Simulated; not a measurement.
# Surface bands of Sc(0001), 13 layers

Aim: the slab bands of Sc(0001), 13 layers, with their weight on the outer layers.

Method: plane-wave DFT, PBE, built-in PAW.

## Step 1: The structure

The cell holds 13 atoms: 13 Sc. Its edges and angles: a = 3.310 Å, b = 3.310 Å, c = 49.657 Å, α = 90.0°, β = 90.0°, γ = 60.0°. Vacuum lies along c.

## Step 2: Relaxing the slab

The structure is relaxed first, because levels and dipoles at a surface follow the positions of the outer atoms.

File input.yaml:

```yaml
crystal:
  lattice:
    - [3.31, 0.0, 0.0]
    - [1.655, 2.8665440865, 0.0]
    - [0.0, 0.0, 49.65684]
  atoms:
    - { symbol: Sc, position: [0.0, 0.0, 0.1812439132] }
    - { symbol: Sc, position: [0.6666666667, 0.6666666667, 0.2343699277] }
    - { symbol: Sc, position: [0.0, 0.0, 0.2874959422] }
    - { symbol: Sc, position: [0.6666666667, 0.6666666667, 0.3406219566] }
    - { symbol: Sc, position: [0.0, 0.0, 0.3937479711] }
    - { symbol: Sc, position: [0.6666666667, 0.6666666667, 0.4468739855] }
    - { symbol: Sc, position: [0.0, 0.0, 0.5] }
    - { symbol: Sc, position: [0.6666666667, 0.6666666667, 0.5531260145] }
    - { symbol: Sc, position: [0.0, 0.0, 0.6062520289] }
    - { symbol: Sc, position: [0.6666666667, 0.6666666667, 0.6593780434] }
    - { symbol: Sc, position: [0.0, 0.0, 0.7125040578] }
    - { symbol: Sc, position: [0.6666666667, 0.6666666667, 0.7656300723] }
    - { symbol: Sc, position: [0.0, 0.0, 0.8187560868] }
kpoints:
  mp_grid: { grid: [12, 12, 1] }
hamiltonian:
  xc: pbe
scf:
  occupations: { method: fermi_dirac, width: 0.1 }
  convergence: { dr2_threshold: 1.0e-08 }
efield:
  axis: 3
  dipole_correction: true
  ramp_position: 0.97
  ramp_width: 0.06
relax:
  f_tol: 0.01
  max_steps: 60
  constraints: [{ sites: [3, 4, 5, 6, 7, 8, 9] }]
output:
  write_potential: true
  write_density: true
  volumetric_format: npy
```

Run with:

```
dft run input.yaml --threads 4 --pin off --max-ram 6144MiB --backend cpu --events-out ev --progress --plain --runs-dir out
```

Numbers of over 12 decimals in the logs are rounded to 6 here.

The log of the run:

```text
Engine: dft, aarch64-unknown-linux-gnu
Pseudopotentials: kind: paw
Pseudopotential: Sc, paw, valence charge 11, recommended cutoff 420 eV (normal), Sc.paw
Functional definition: PBE
  parameter kappa = 0.804
  parameter beta = 0.066725
  exchange = pbe_x(kappa = kappa, mu = beta*pi^2/3)
  correlation = pbe_c(beta = beta)
Crystal: 13 atoms, lattice volume = 471.157 Å³
Basis set: ecut = 420 eV, 9381 PW (Γ), exchange–correlation on 48×48×720 points (8 copies of the dense FFT grid, shifted against one another)
Bands: 86, of which v1, the nominal top of the filled ones, is band 72 counted from 1 (71 counted from 0)
Symmetry: 6 space group operations
k-points: 19 of 144 (time reversal used)
Non-local potential: Sc, projectors of the file, l = 0: 3, l = 1: 2, l = 2: 3, l = 3: 1
PAW form: soft (Blöchl's): semilocal exchange-correlation on the pseudo side does not see the compensation charge
PAW one-centre angular grid: Sc, 590 points (default); XC on 64 Gauss nodes
Initial density: superposition of atomic densities (neutral atoms: chi_scale 0, normalization atom), corrected by the library's trained network
Initial wavefunctions: pseudopotential atomic-orbital guess
Functional: x = pbe(κ = 0.804, μ = 0.219515), c = pbe(β = 0.066725)
SCF iter   1: F=—  HF=-27764.426086 eV  |F-HF|=—  |Δ(HF+E_count)|=         —  Δρ=2.17e-3  dr2=9.21e-2  ethr=1.77e-3  p=0.000 e·Å  D=1.87e-13 V/Å  ΔV_dip=-0.00 eV  dr2_dipole=6.96e-5  V_vac-E_F(+/−)=3.51/3.50 eV  ⟨swp⟩=7.7  Hψ=16330  notcnv=0
efield: sawtooth ramp at fractional position 0.9700 (set: `efield.ramp_position`, or a place that a band, a saddle search or an elastic batch's reference lends), width 0.0600; the density the first Hamiltonian is built on has a dipole p = 0.000 e·Å; the dipole correction subtracts the counter field D = 1.87e-13 V/Å, which shifts the + side's vacuum level by -0.00 eV against the − side's; the planar-averaged density in the ramp window peaks in size at 5.6e-5 e/Å³
automatic band count: the SCF goes on with 100 bands, as 86 were too few: the levels above may hold too much charge
preconditioner: auto → LDOS  [metal: Δε(μ)=0.005 eV  Ē_g=2.482 eV  σ=0.100 eV  W_gap=0.01  n_scr=76 (ndim 8)  ℏωp=10.7 eV  f_vac=0.282  D(μ)=28.08/eV (n_scr^D=284)  β→1.0]
SCF iter   2: F=—  HF=-27764.425859 eV  |F-HF|=—  |Δ(HF+E_count)|=   2.28e-4  Δρ=8.91e-4  dr2=3.22e-2  ethr=6.44e-5  p=-0.000 e·Å  D=-6.39e-6 V/Å  ΔV_dip=0.00 eV  dr2_dipole=1.28e-4  V_vac-E_F(+/−)=3.58/3.58 eV  ⟨swp⟩=2.3  Hψ=2616  notcnv=0
SCF iter   3: F=—  HF=-27764.425717 eV  |F-HF|=—  |Δ(HF+E_count)|=   1.42e-4  Δρ=2.60e-4  dr2=2.82e-3  ethr=2.25e-5  p=0.000 e·Å  D=2.04e-6 V/Å  ΔV_dip=-0.00 eV  dr2_dipole=2.74e-8  V_vac-E_F(+/−)=3.61/3.61 eV  ⟨swp⟩=1.1  Hψ=1901  notcnv=0
SCF iter   4: F=—  HF=-27764.425762 eV  |F-HF|=—  |Δ(HF+E_count)|=   4.49e-5  Δρ=1.62e-4  dr2=3.33e-4  ethr=1.97e-6  p=0.000 e·Å  D=2.42e-6 V/Å  ΔV_dip=-0.00 eV  dr2_dipole=2.84e-9  V_vac-E_F(+/−)=3.63/3.63 eV  ⟨swp⟩=2.0  Hψ=2645  notcnv=0
SCF iter   5: F=—  HF=-27764.425732 eV  |F-HF|=—  |Δ(HF+E_count)|=   2.98e-5  Δρ=3.32e-5  dr2=2.19e-5  ethr=2.33e-7  p=0.000 e·Å  D=2.26e-6 V/Å  ΔV_dip=-0.00 eV  dr2_dipole=1.29e-7  V_vac-E_F(+/−)=3.64/3.64 eV  ⟨swp⟩=2.1  Hψ=2754  notcnv=0
SCF iter   6: F=—  HF=-27764.425749 eV  |F-HF|=—  |Δ(HF+E_count)|=   1.70e-5  Δρ=1.37e-5  dr2=5.17e-6  ethr=1.53e-8  p=0.000 e·Å  D=1.08e-6 V/Å  ΔV_dip=-0.00 eV  dr2_dipole=1.13e-10  V_vac-E_F(+/−)=3.64/3.64 eV  ⟨swp⟩=2.1  Hψ=3097  notcnv=0
SCF iter   7: F=—  HF=-27764.425494 eV  |F-HF|=—  |Δ(HF+E_count)|=   2.55e-4  Δρ=6.90e-6  dr2=1.20e-6  ethr=3.61e-9  p=0.000 e·Å  D=4.99e-7 V/Å  ΔV_dip=-0.00 eV  dr2_dipole=8.37e-10  V_vac-E_F(+/−)=3.64/3.64 eV  ⟨swp⟩=2.0  Hψ=2473  notcnv=0
SCF iter   8: F=—  HF=-27764.425494 eV  |F-HF|=—  |Δ(HF+E_count)|=   1.77e-8  Δρ=2.80e-6  dr2=2.49e-7  ethr=8.36e-10  p=0.000 e·Å  D=1.54e-7 V/Å  ΔV_dip=-0.00 eV  dr2_dipole=5.26e-12  V_vac-E_F(+/−)=3.65/3.65 eV  ⟨swp⟩=2.1  Hψ=2673  notcnv=0
SCF iter   9: F=-27764.425494 eV  HF=-27764.425494 eV  |F-HF|=3.64e-10  |Δ(HF+E_count)|=   1.38e-8  Δρ=8.67e-7  dr2=7.56e-9  ethr=6.99e-12  p=0.000 e·Å  D=3.95e-8 V/Å  ΔV_dip=-0.00 eV  dr2_dipole=9.49e-13  V_vac-E_F(+/−)=3.65/3.65 eV  ⟨swp⟩=7.4  Hψ=11124  notcnv=0
SCF 1 converged in 9 iterations: F = -27764.425494 eV  dr2 = 7.56e-9
  greatest PAW one-centre occupation: 0.998 electrons in one spin orbital (limit 2), on the Sc atom at site 9 (counted from 0), in its partial waves of l = 0
relax step   1: F+E_penalty+E_count = -27764.42549431 eV  Δ(F+E_penalty+E_count) = +0.000e0 eV  max|allowed force component| = 2.469e-1 eV/Å  Δτ_max = 0.0000 Å  (9 SCF iters, accepted)
Bands: 100, of which v1, the nominal top of the filled ones, is band 72 counted from 1 (71 counted from 0)
Initial density: handed on by an earlier stage of this run
Initial wavefunctions: those handed on with the density
SCF iter   1: F=—  HF=-27764.573283 eV  |F-HF|=—  |Δ(HF+E_count)|=         —  Δρ=7.01e-3  dr2=4.81e0  ethr=3.10e-3  p=0.000 e·Å  D=3.95e-8 V/Å  ΔV_dip=-0.00 eV  dr2_dipole=4.86e-9  V_vac-E_F(+/−)=3.68/3.68 eV  ⟨swp⟩=3.9  Hψ=4272  notcnv=0
efield: sawtooth ramp at fractional position 0.9700 (set: `efield.ramp_position`, or a place that a band, a saddle search or an elastic batch's reference lends), width 0.0600; the density the first Hamiltonian is built on has a dipole p = 0.000 e·Å; the dipole correction subtracts the counter field D = 3.95e-8 V/Å, which shifts the + side's vacuum level by -0.00 eV against the − side's; the planar-averaged density in the ramp window peaks in size at 1.5e-6 e/Å³
preconditioner: auto → LDOS  [metal: Δε(μ)=0.012 eV  Ē_g=2.511 eV  σ=0.100 eV  W_gap=0.03  n_scr=76 (ndim 8)  ℏωp=10.7 eV  f_vac=0.292  D(μ)=25.91/eV (n_scr^D=258)  β→1.0]
[...]
SCF iter   3: F=—  HF=-27764.466304 eV  |F-HF|=—  |Δ(HF+E_count)|=   1.78e-2  Δρ=1.34e-3  dr2=2.98e-1  ethr=2.16e-3  p=-0.000 e·Å  D=-1.01e-6 V/Å  ΔV_dip=0.00 eV  dr2_dipole=3.81e-9  V_vac-E_F(+/−)=3.54/3.54 eV  ⟨swp⟩=2.1  Hψ=2086  notcnv=0
SCF iter   4: F=—  HF=-27764.466449 eV  |F-HF|=—  |Δ(HF+E_count)|=   1.45e-4  Δρ=8.79e-4  dr2=3.36e-2  ethr=2.08e-4  p=-0.000 e·Å  D=-1.49e-7 V/Å  ΔV_dip=0.00 eV  dr2_dipole=2.94e-10  V_vac-E_F(+/−)=3.55/3.55 eV  ⟨swp⟩=1.3  Hψ=1908  notcnv=0
SCF iter   5: F=—  HF=-27764.464796 eV  |F-HF|=—  |Δ(HF+E_count)|=   1.65e-3  Δρ=2.00e-4  dr2=5.18e-3  ethr=2.35e-5  p=-0.000 e·Å  D=-2.72e-7 V/Å  ΔV_dip=0.00 eV  dr2_dipole=4.61e-10  V_vac-E_F(+/−)=3.57/3.57 eV  ⟨swp⟩=1.5  Hψ=1916  notcnv=0
SCF iter   6: F=—  HF=-27764.464792 eV  |F-HF|=—  |Δ(HF+E_count)|=   3.95e-6  Δρ=1.02e-4  dr2=2.09e-4  ethr=3.63e-6  p=-0.000 e·Å  D=-1.63e-7 V/Å  ΔV_dip=0.00 eV  dr2_dipole=1.80e-11  V_vac-E_F(+/−)=3.58/3.58 eV  ⟨swp⟩=1.8  Hψ=1968  notcnv=0
SCF iter   7: F=—  HF=-27764.464771 eV  |F-HF|=—  |Δ(HF+E_count)|=   2.13e-5  Δρ=2.75e-5  dr2=3.54e-5  ethr=1.46e-7  p=-0.000 e·Å  D=-9.72e-8 V/Å  ΔV_dip=0.00 eV  dr2_dipole=9.00e-15  V_vac-E_F(+/−)=3.59/3.59 eV  ⟨swp⟩=2.1  Hψ=3068  notcnv=0
SCF iter   8: F=—  HF=-27764.464749 eV  |F-HF|=—  |Δ(HF+E_count)|=   2.16e-5  Δρ=9.69e-6  dr2=2.10e-6  ethr=2.48e-8  p=-0.000 e·Å  D=-2.89e-8 V/Å  ΔV_dip=0.00 eV  dr2_dipole=6.17e-12  V_vac-E_F(+/−)=3.59/3.59 eV  ⟨swp⟩=1.7  Hψ=1975  notcnv=0
SCF iter   9: F=—  HF=-27764.464500 eV  |F-HF|=—  |Δ(HF+E_count)|=   2.49e-4  Δρ=3.92e-6  dr2=1.36e-6  ethr=1.47e-9  p=-0.000 e·Å  D=-5.95e-12 V/Å  ΔV_dip=0.00 eV  dr2_dipole=2.36e-11  V_vac-E_F(+/−)=3.59/3.59 eV  ⟨swp⟩=2.2  Hψ=2289  notcnv=0
SCF iter  10: F=—  HF=-27764.464500 eV  |F-HF|=—  |Δ(HF+E_count)|=   3.92e-8  Δρ=1.55e-6  dr2=9.95e-8  ethr=9.49e-10  p=0.000 e·Å  D=8.89e-10 V/Å  ΔV_dip=-0.00 eV  dr2_dipole=1.65e-13  V_vac-E_F(+/−)=3.59/3.59 eV  ⟨swp⟩=1.3  Hψ=1912  notcnv=0
SCF iter  11: F=—  HF=-27764.464500 eV  |F-HF|=—  |Δ(HF+E_count)|=   2.47e-9  Δρ=7.49e-7  dr2=1.35e-8  ethr=6.96e-11  p=-0.000 e·Å  D=-1.34e-9 V/Å  ΔV_dip=0.00 eV  dr2_dipole=4.44e-13  V_vac-E_F(+/−)=3.59/3.59 eV  ⟨swp⟩=1.8  Hψ=2122  notcnv=0
SCF iter  12: F=-27764.464500 eV  HF=-27764.464500 eV  |F-HF|=2.00e-9  |Δ(HF+E_count)|=   1.11e-9  Δρ=2.41e-7  dr2=2.38e-9  ethr=6.99e-12  p=-0.000 e·Å  D=-1.77e-9 V/Å  ΔV_dip=0.00 eV  dr2_dipole=1.13e-13  V_vac-E_F(+/−)=3.59/3.59 eV  ⟨swp⟩=7.5  Hψ=9308  notcnv=0
SCF 2 converged in 12 iterations: F = -27764.464500 eV  dr2 = 2.38e-9
  greatest PAW one-centre occupation: 0.998 electrons in one spin orbital (limit 2), on the Sc atom at site 2 (counted from 0), in its partial waves of l = 0
relax step   2: F+E_penalty+E_count = -27764.46449970 eV  Δ(F+E_penalty+E_count) = -3.901e-2 eV  max|allowed force component| = 5.556e-3 eV/Å  Δτ_max = 0.1975 Å  (12 SCF iters, accepted)
NSCF: frozen V_eff on 19 k-points
the search or the solves at the SCF's close seem to have found levels that the self-consistency loop had missed (the run counts 1). By its estimate they hold under 1e-12 electrons; where the run keeps them, the occupations were computed again with them
WARN: The output density's exchange-correlation potential varies sharply where the density is thin. Do not read a vacuum level from v_tot or v_xc, or from such a field of the output density. On a cell that repeats whose density bears no net charge and no dipole along the vacuum's axis use v_es (v_loc + v_h of the components); under efield.dipole_correction with no amplitude use v_es + v_field, which holds any externa [...]
SCF converged after 12 iterations
Free energy (F): -27764.464500 eV
Harris-Foulkes:  -27764.464500 eV  (|F-HF|=2.00e-9)
Internal energy: -27763.567555 eV  (E = F + TS)
E sigma→0 (E₀):  -27764.016028 eV
Entropy (-TS):   -0.896944 eV (-68.996 meV/atom)
Fermi energy:    5.234849 eV
Dipole field:    D = 0.000000 V/Å  (p = 0.000001 e·Å, saw-weighted, corrected)
Work function:   Φ+ = 3.5933 eV   Φ− = 3.5933 eV
Levels:          The Fermi level and band energies are counted from a zero that moves with the ramp; work functions are not
--- Per-component energies (eV) ---
  E_band       = -2774.469699
  E_kinetic    = 3380.885152
  E_local      = -171926.345594  (includes V_loc(G=0)·N_el)
  E_nonlocal   = 1083.178668
  E_hartree    = 83933.579039
  E_xc         = -1350.177862
  E_vxc        = -1670.688509  (∫ρ·V_xc dr)
  E_paw        = -12421.332822  (= ΣΔE_a)
  E_vpaw       = -1508.639305  (= ΣTr[D̂ρ^β])
  E_aug_tail   = 0.000138  (compensation charges beyond the density's cutoff)
  E_efield     = 0.000000  (sawtooth field / dipole correction)
  E_vefield    = -0.000000  (∫n·V_field dr)
  E_ewald      = 69536.645725
  E_smearing   = -0.896944  (= −TS)
  E_closure    = -0.000000  (closes the sum)
  Σ components = -27764.464500   (vs F -27764.464500, Δ=0.00e0)
--- Forces (eV/Å), atoms counted from 1 ---
  atom   1  Sc     0.00000000    -0.00000000     0.00295484
  atom   2  Sc     0.00000000     0.00000000    -0.00555479
  atom   3  Sc     0.00000000    -0.00000000     0.00222538
  atom   4  Sc     0.00000000     0.00000000     0.08856638
  atom   5  Sc    -0.00000000    -0.00000000     0.00174418
  atom   6  Sc     0.00000000     0.00000000    -0.00022559
  atom   7  Sc     0.00000000    -0.00000000     0.00000008
  atom   8  Sc    -0.00000000     0.00000000     0.00022545
  atom   9  Sc    -0.00000000    -0.00000000    -0.00174413
  atom  10  Sc    -0.00000000     0.00000000    -0.08856564
  atom  11  Sc     0.00000000    -0.00000000    -0.00222690
  atom  12  Sc     0.00000000     0.00000000     0.00555609
  atom  13  Sc     0.00000000    -0.00000000    -0.00295531
  max |Σ_I F_I| component: 2.56e-8 eV/Å
--- Band table (eV; the first three rows and the last of 19) ---
  k-point 0: bands = [... 68 lower, 5.6837, 5.7613, 5.8371, 5.9488, 6.1246, 6.3263, 6.5087, 6.6082, ... 24 higher]
  k-point 1: bands = [... 68 lower, 5.5751, 5.6494, 5.7324, 5.8624, 6.0540, 6.2702, 6.4676, 6.4755, ... 24 higher]
  k-point 2: bands = [... 68 lower, 5.3457, 5.4057, 5.5215, 5.6817, 5.8869, 6.0947, 6.1271, 6.1335, ... 24 higher]
  k-point 18: bands = [... 68 lower, 4.8306, 4.8533, 4.8574, 4.8582, 4.8832, 4.9970, 5.0248, 5.2092, ... 24 higher]
--- Relaxed structure (2 steps of the walk, 2 accepted, 0 SCFs on fresh bases) ---
  F+E_penalty+E_count = -27764.46449970 eV   max|allowed force component| = 5.556e-3 eV/Å
  atoms:
    - { symbol: Sc, position: [9.856484880144478e-18, 0, 0.185221] }
    - { symbol: Sc, position: [0.666667, 0.666667, 0.235804] }
    - { symbol: Sc, position: [2.1505802357426626e-18, 0, 0.288364] }
    - { symbol: Sc, position: [0.666667, 0.666667, 0.3406219566] }
    - { symbol: Sc, position: [0.0, 0.0, 0.3937479711] }
    - { symbol: Sc, position: [0.666667, 0.666667, 0.4468739855] }
    - { symbol: Sc, position: [0.0, 0.0, 0.5] }
    - { symbol: Sc, position: [0.666667, 0.666667, 0.5531260145] }
    - { symbol: Sc, position: [0.0, 0.0, 0.6062520289] }
    - { symbol: Sc, position: [0.666667, 0.666667, 0.6593780434] }
    - { symbol: Sc, position: [-2.1505644902588142e-18, 0, 0.711636] }
    - { symbol: Sc, position: [0.666667, 0.666667, 0.764196] }
    - { symbol: Sc, position: [-9.856475197134101e-18, 0, 0.814779] }
```

The job ended after 58 s (4 threads of Arm Neoverse V2, shared host; peak memory 1.6 GiB).

Relaxation path:

| step | energy less that of the first step (eV) | largest force component (eV/Å) |
| --- | --- | --- |
| 1 | 0.0000 | 0.2469 |
| 2 | -0.0390 | 0.0056 |

The run keeps the 6 symmetry operations that it works with, so distortions that break them were not tested.

The atoms that moved most (Å):

| atom | dx | dy | dz | length |
| --- | --- | --- | --- | --- |
| Sc1 | 0.000 | 0.000 | 0.197 | 0.197 |
| Sc13 | 0.000 | 0.000 | -0.197 | 0.197 |
| Sc12 | 0.000 | 0.000 | -0.071 | 0.071 |
| Sc2 | 0.000 | 0.000 | 0.071 | 0.071 |
| Sc3 | 0.000 | 0.000 | 0.043 | 0.043 |
| Sc11 | 0.000 | 0.000 | -0.043 | 0.043 |

Final coordinates:

```cif
data_structure
_symmetry_space_group_name_H-M 'P 1'
_symmetry_Int_Tables_number 1
_cell_length_a 3.3100
_cell_length_b 3.3100
_cell_length_c 49.6568
_cell_angle_alpha 90.000
_cell_angle_beta 90.000
_cell_angle_gamma 60.000
_cell_volume 471.16
loop_
_atom_site_label
_atom_site_type_symbol
_atom_site_fract_x
_atom_site_fract_y
_atom_site_fract_z
_atom_site_occupancy
Sc1 Sc 0.00000 0.00000 0.18522 1
Sc2 Sc 0.66667 0.66667 0.23580 1
Sc3 Sc 0.00000 0.00000 0.28836 1
Sc4 Sc 0.66667 0.66667 0.34062 1
Sc5 Sc 0.00000 0.00000 0.39375 1
Sc6 Sc 0.66667 0.66667 0.44687 1
Sc7 Sc 0.00000 0.00000 0.50000 1
Sc8 Sc 0.66667 0.66667 0.55313 1
Sc9 Sc 0.00000 0.00000 0.60625 1
Sc10 Sc 0.66667 0.66667 0.65938 1
Sc11 Sc 0.00000 0.00000 0.71164 1
Sc12 Sc 0.66667 0.66667 0.76420 1
Sc13 Sc 0.00000 0.00000 0.81478 1
```

Numbers from this step:

| Item | Value |
| --- | --- |
| energy at zero smearing | -27764.0160 eV |
| work function, upper face | 3.593 eV |

The relaxation took 2 steps and lowered the energy by 0.039 eV; the largest force on the free atoms ends at 0.0056 eV/Å.

The work function of the upper face is 3.59 eV.

(Continued in part 2 of 2.)

[Logs are printed without paths, hosts, clocks, repeated set-up lines and the standing remarks that a program may print on its own settings, such as how far it seeks lower states.]

[Hosts, paths, dates, database ids (printed as entryN), source tags and the programs' standing remarks are cut or masked in the printed files.]

[Maps of the electrostatic potential energy from the program leave out the sawtooth potential of an applied field or a dipole correction, so their vacuum need not be flat; planar profiles and work functions include it.]
